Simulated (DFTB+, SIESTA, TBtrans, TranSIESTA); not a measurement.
# Azulenedithiol between carbon chains: conductance and thermopower from a single Breit–Wigner resonance

## Problem

An azulenedithiol molecule bridges two metallic carbon chains. Its transmission function $T(E)$, the probability per spin that an electron of energy $E$ crosses the junction, summed over the channels of the leads, has been computed with all orbitals included. A designer of molecular junctions would like to replace this curve by one level with a position and a width, since both the conductance and the thermopower would then follow from a few numbers.

The level is to be fixed by three neighbouring points on the transmission peak nearest to the Fermi level, which is the zero of energy. The data also give the minimum on the far side of the Fermi level and the next maximum beyond it; these are kept for judging the result.

| quantity | symbol | value | unit | origin |
| --- | --- | --- | --- | --- |
| grid energy of the highest point of the peak, from the Fermi level | $E_1$ | −0.8750 | eV | computed [1] |
| grid step | $\delta$ | 0.02500 | eV | computed [1] |
| transmission per spin one step below that point | $T_-$ | 0.4903 | – | computed [1] |
| transmission at that point | $T_1$ | 0.4907 | – | computed [1] |
| transmission one step above | $T_+$ | 0.4829 | – | computed [1] |
| temperature | $\Theta$ | 300 | K | chosen condition |
| level of the transmission function | $\text{level}$ | PBE, DZP atomic-orbital basis | – | computed [1] |
| energy of the lowest transmission on the far side of the Fermi level | $E_{min}$ | 0.250 | eV | computed [1] |
| transmission there | $T_{min}$ | 0.155 | – | computed [1] |
| energy of the next maximum beyond it | $E_{next}$ | 1.25 | eV | computed [1] |
| transmission there | $T_{next}$ | 0.978 | – | computed [1] |

[1] Computed: TBtrans 5.4.2, PBE, numerical atomic orbitals (DZP), PseudoDojo norm-conserving files converted to PSML; open system by non-equilibrium Green functions.

Constants: $\hbar$ = 6.5821×10⁻¹⁶ eV s; $G_0$ = 7.7481×10⁻⁵ S; $k_B$ = 8.6173×10⁻⁵ eV/K.

1. Derive the transmission of one level coupled to two leads, and find its position, height and width from the three points.
2. What do the height and the width say about the couplings and about the time an electron spends on the level?
3. Find the conductance and the thermopower at 300 K.
4. How well does the single resonance account for the full calculation, and what is responsible for the difference?

## Solution

### One level between two leads

Let the level $\varepsilon_0$ decay into the left and right leads with widths $\Gamma_L$ and $\Gamma_R$. In the wide-band limit these do not depend on energy, and the leads do not shift the level as $E$ changes. With $\Gamma=\Gamma_L+\Gamma_R$, the retarded Green's function is

$$G^r(E)=\frac{1}{E-\varepsilon_0+i\Gamma/2}.$$

For coherent, elastic transport the transmission is

$$T(E)=\Gamma_L\Gamma_R|G^r|^2=\frac{\Gamma_L\Gamma_R}{(E-\varepsilon_0)^2+\Gamma^2/4}.$$

Its reciprocal is a parabola:

$$\frac{1}{T}=a(E-\varepsilon_0)^2+\frac{1}{T_{max}},\qquad a=\frac{1}{\Gamma_L\Gamma_R},\qquad T_{max}=\frac{4\Gamma_L\Gamma_R}{\Gamma^2}.$$

Three points therefore determine it exactly, and eliminating $\Gamma_L\Gamma_R$ gives $\Gamma=2/\sqrt{aT_{max}}$.

### Position, height and width

About the middle point, $1/T=1/T_1+b(E-E_1)+a(E-E_1)^2$. The curvature is

$$a=\frac{1/T_-+1/T_+-2/T_1}{2\delta^2}=\frac{1/0.4903+1/0.4829-2/0.4907}{2\times(0.02500\ \text{eV})^2}=27.66\ \text{eV}^{-2}.$$

The numerator is a small difference of large terms, so the reciprocals must be carried at the calculator's full length. The slope is

$$b=\frac{1/T_+-1/T_-}{2\delta}=\frac{1/0.4829-1/0.4903}{2\times0.02500\ \text{eV}}=0.6251\ \text{eV}^{-1}.$$

The vertex of the parabola gives the position and the height:

$$\varepsilon_0=E_1-\frac{b}{2a}=-0.8750\ \text{eV}-\frac{0.6251}{2\times27.66}\ \text{eV}=-0.8863\ \text{eV},$$

$$T_{max}=\frac{1}{1/T_1-b^2/(4a)}=\frac{1}{1/0.4907-0.6251^2/(4\times27.66)}=0.492.$$

The total width is

$$\Gamma=\frac{2}{\sqrt{aT_{max}}}=\frac{2}{\sqrt{27.66\ \text{eV}^{-2}\times0.492}}=0.542\ \text{eV}.$$

### Couplings and lifetime

Since $4\Gamma_L\Gamma_R=\Gamma^2-(\Gamma_L-\Gamma_R)^2$, the height measures the asymmetry of the couplings:

$$\frac{|\Gamma_L-\Gamma_R|}{\Gamma}=\sqrt{1-T_{max}}=\sqrt{1-0.492}=0.71.$$

Within the model, one coupling is several times the other. The height alone does not prove this, since interference with other paths through the molecule can lower a peak too. Unequal couplings would be natural if the thiols sat on different rings of azulene, one five-membered and the other seven-membered.

The lifetime on the level is

$$\tau=\frac{\hbar}{\Gamma}=\frac{6.5821\times10^{-16}\ \text{eV s}}{0.542\ \text{eV}}=1.21\times10^{-15}\ \text{s}=1.21\ \text{fs}.$$

Molecular vibrations take roughly 10 fs or more per period, which supports leaving them out.

### Conductance

At $E_F=0$ the resonance has the transmission

$$T(E_F)=\frac{T_{max}(\Gamma/2)^2}{\varepsilon_0^2+(\Gamma/2)^2}=\frac{0.492\times(0.542/2)^2}{(-0.8863)^2+(0.542/2)^2}=0.0421.$$

The conductance quantum $G_0=2e^2/h$ already counts both spins, so

$$G=G_0T(E_F)=7.7481\times10^{-5}\ \text{S}\times0.0421=3.26\ \text{µS}.$$

### Thermopower

Mott's formula holds when $T(E)$ varies smoothly over a few $k_B\Theta$ about the Fermi level:

$$S=-\frac{\pi^2k_B^2\Theta}{3e}\left.\frac{d\ln T}{dE}\right|_{E_F}.$$

Differentiating the resonance gives

$$\frac{d\ln T}{dE}=\frac{2\varepsilon_0}{\varepsilon_0^2+(\Gamma/2)^2}=\frac{2\times(-0.8863)}{(-0.8863)^2+(0.542/2)^2}\ \text{eV}^{-1}=-2.06\ \text{eV}^{-1}.$$

With $k_B$ in eV/K, division by $e$ turns eV/K into V/K:

$$S=-\frac{\pi^2}{3}\times(8.6173\times10^{-5})^2\times300\times(-2.06)\ \text{V/K}=15.1\ \text{µV/K}.$$

The sign is positive because the level is filled and its transmission falls with rising energy at $E_F$.

| step | symbol | value | unit |
| --- | --- | --- | --- |
| curvature of 1/T | $a$ | 27.66 | 1/eV² |
| slope of 1/T at the grid point | $b$ | 0.6251 | 1/eV |
| position of the level | $\varepsilon_0$ | −0.8863 | eV |
| height of the resonance | $T_{max}$ | 0.492 | – |
| total width | $\Gamma$ | 0.542 | eV |
| asymmetry of the couplings | $∣\Gamma_L - \Gamma_R∣/\Gamma$ | 0.71 | – |
| lifetime on the level | $\tau$ | 1.21 | fs |
| transmission at the Fermi level | $T(E_F)$ | 0.0421 | – |
| conductance | $G$ | 3.26 | µS |
| logarithmic slope at the Fermi level | $d\ln T/dE$ | −2.06 | 1/eV |
| thermopower | $S$ | 15.1 | µV/K |

### The second resonance

The reference is the full PBE transmission from which the three points were taken. The comparison therefore tests the single-level shape.

| quantity | estimate | reference | unit | estimate less reference |
| --- | --- | --- | --- | --- |
| transmission at the Fermi level | 0.0421 | 0.167 (a) | – | −0.125 (−75 %) |
| thermopower | 15.1 | 4.46 (a) | µV/K | +10.6 (+239 %) |

(a) Full calculation, as in [1].

The single resonance gives the right sign of the thermopower but accounts for neither magnitude. The conductance is too small by a factor of about four, and the thermopower is more than three times too large. The next table follows the two curves from the peak to the Fermi level and beyond.

full transmission and single resonance round the Fermi level (the reference) (computed: TBtrans 5.4.2, PBE, numerical atomic orbitals (DZP), PseudoDojo norm-conserving files converted to PSML; open system by non-equilibrium Green functions):

| E − E_F (eV) | T, full | T, single level |
| --- | --- | --- |
| −0.925 | 0.471 | 0.482 |
| −0.825 | 0.471 | 0.468 |
| −0.700 | 0.396 | 0.334 |
| −0.600 | 0.338 | 0.233 |
| −0.500 | 0.290 | 0.162 |
| −0.400 | 0.251 | 0.117 |
| −0.275 | 0.214 | 0.0808 |
| −0.175 | 0.192 | 0.0624 |
| −0.0750 | 0.175 | 0.0494 |
| 0.0500 | 0.162 | 0.0380 |
| 0.150 | 0.156 | 0.0315 |

Near the peak the curves agree within a few per cent; towards the Fermi level the full curve falls much more slowly. Between −0.0750 and 0.0500 eV it drops by only 0.013, which is a logarithmic slope of roughly −0.6 eV⁻¹. Put into Mott's formula, that slope would give nearly the reference thermopower. The error in $S$ thus comes from the shape of the resonance and not from Mott's formula.

The data point to the next maximum, at 1.25 eV, as the main cause. Far from a level, the modulus of the transmission amplitude is

$$\sqrt{T}\approx\frac{\sqrt{T_{max}}\,\Gamma}{2|E-\varepsilon_0|}.$$

The upper maximum is about twice as high as the fitted one, hence about 1.4 times as large in amplitude, and it lies about 1.4 times as far from the Fermi level. If its width is similar, the two tails are equally strong there. Added in phase, they double the amplitude and quadruple the transmission, which is the size of the miss. The equal width is an assumption, so this is an argument for the cause and not a second prediction.

The phase has support in the data. Tails of similar strength and opposite phase would nearly cancel somewhere between the levels, but the full transmission never falls below 0.155 there. The same tail also explains the thermopower: it rises with energy where the lower level's tail falls, and so removes much of the slope. The lower level is nearer and its tail steeper, which leaves $S$ positive but small.

For a real junction, the level positions themselves are in doubt. PBE places the frontier levels too close together, and the error in $\varepsilon_0$ may be roughly 1 eV. In the tail of the single level, $T(E_F)$ goes as $1/\varepsilon_0^2$ and $S$ as $1/|\varepsilon_0|$, so a level 1 eV deeper would cut the conductance to about a quarter and halve the thermopower. The leads are idealised too: a real carbon chain tends to alternate its bond lengths and open a gap, whereas these chains are metallic.

Wall times in the study that this comes from, which may hold more runs than are used here, on shared hosts:

| program | run | level | formula | atoms | k-mesh | basis | transverse mesh | hardware | wall time |
| --- | --- | --- | --- | --- | --- | --- | --- | --- | --- |
| SIESTA | relaxation | PBE | H3C13S | 34 | 1×1×3 | DZP | – | 2 MPI ranks of Intel Xeon 6975P-C (Granite Rapids) | 9.1 min |
| SIESTA | SCF | PBE | C | 6 | 1×1×2 | DZP | 1×1 | 2 MPI ranks of Intel Xeon 6975P-C (Granite Rapids) | 6.3 s |
| TranSIESTA | SCF | PBE | H3C13S | 34 | 1×1×2 | DZP | 1×1 | 2 MPI ranks of Intel Xeon 6975P-C (Granite Rapids) | 94 s |
| TBtrans | transmission | PBE | H3C13S | 34 | 1×1×2 | DZP | 1×1 | 2 MPI ranks of Intel Xeon 6975P-C (Granite Rapids) | 6.5 s |
| SIESTA | SCF | PBE | C | 6 | 1×1×2 | SZP | 1×1 | 2 MPI ranks of Intel Xeon 6975P-C (Granite Rapids) | 3.3 s |
| TranSIESTA | SCF | PBE | H3C13S | 34 | 1×1×2 | SZP | 1×1 | 2 MPI ranks of Intel Xeon 6975P-C (Granite Rapids) | 45 s |

Each time is that of one step. Some steps read the files of earlier runs, which need not all be listed here.
